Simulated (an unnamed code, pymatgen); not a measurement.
**Powder pattern of NaHfAl3**

Space group I4mm (no. 107), a = 3.9527 Å, c = 15.2078 Å.

```
site  atom    x    y       z
  2a    Hf  1/2  1/2  0.4098
  4b    Al    0  1/2  0.2717
  2a    Al    0    0  0.4042
  2a    Na  1/2  1/2  0.1003
```

The structure is made up (other elements in a known structure type) and was relaxed with DFT (PBE) in that symmetry; it need not be stable.

Predict the lines for neutrons of λ = 1.494 Å, 0° to 55° (lines of intensity 1 or more), with no thermal factor.

| 2θ (°) | d (Å) | I | hkl |
| --- | --- | --- | --- |
| 11.276 | 7.6039 | 56.1 | 002 |
| 22.520 | 3.8256 | 14.8 | 101 |
| 22.662 | 3.8020 | 5.2 | 004 |
| 27.731 | 3.1171 | 31.2 | 103 |
| 31.003 | 2.7950 | 13.0 | 110 |
| 33.087 | 2.6234 | 64.3 | 112 |
| 34.281 | 2.5346 | 29.6 | 006 |
| 36.105 | 2.4105 | 1.1 | 105 |
| 38.746 | 2.2519 | 100.0 | 114 |
| 44.416 | 1.9764 | 51.0 | 200 |
| 45.974 | 1.9128 | 15.3 | 202 |
| 46.202 | 1.9039 | 8.8 | 107 |
| 46.277 | 1.9010 | 10.1 | 008 |
| 46.888 | 1.8776 | 23.2 | 116 |
| 50.355 | 1.7559 | 6.7 | 211 |
| 50.426 | 1.7536 | 4.8 | 204 |
| 53.171 | 1.6691 | 19.4 | 213 |

The strongest lines are 114 at 38.75°, 112 at 33.09° and 002 at 11.28°. These are simulated lines (pymatgen; kinematic powder neutron diffraction, constant wavelength, bound coherent scattering lengths of natural elements, Lorentz factor 1/(sin² θ cos θ), nuclear scattering alone).

Intensity goes as |F|² × multiplicity × Lorentz factor, with F = Σ b exp(−B s²) × Σ exp 2πi(hx + ky + lz) over the elements, s = sin θ/λ (b in fm):

| hkl | s (Å⁻¹) | Hf: b·T × phase sum | Al: b·T × phase sum | Na: b·T × phase sum | abs F | m | L | I |
| --- | --- | --- | --- | --- | --- | --- | --- | --- |
| 114 | 0.222 | 7.70 × (-1.28-1.54i) | 3.45 × (-4.90-3.42i) | 3.63 × (-1.63+1.16i) | 38.0 | 8 | 9.6 | 100.0 |
| 110 | 0.179 | 7.70 × (2.00) | 3.45 × (-2.00) | 3.63 × (2.00) | 15.8 | 4 | 14.5 | 13.0 |
| 107 | 0.263 | 7.70 × (-1.36+1.47i) | 3.45 × (0.96-1.76i) | 3.63 × (0.59+1.91i) | 13.2 | 8 | 7.1 | 8.8 |

For 114, |F| is 88 % of what all atoms in phase would give; for 107 it is 30 %.

Run times and hardware (NaHfAl3), all on 4 threads of Arm Neoverse V1, shared host:

| program | run | level | atoms | k-mesh | cutoff | wall time |
| --- | --- | --- | --- | --- | --- | --- |
| pymatgen | neutron powder pattern | – | – | – | – | 1.4 s |
| unnamed code | cell relaxation | PBE | 5 | 9×9×9 | 420 eV | 1.8 min |

[Logs are printed without paths, hosts, clocks, repeated set-up lines and the standing remarks that a program may print on its own settings, such as how far it seeks lower states.]

[A formula made up here can match a known compound.]
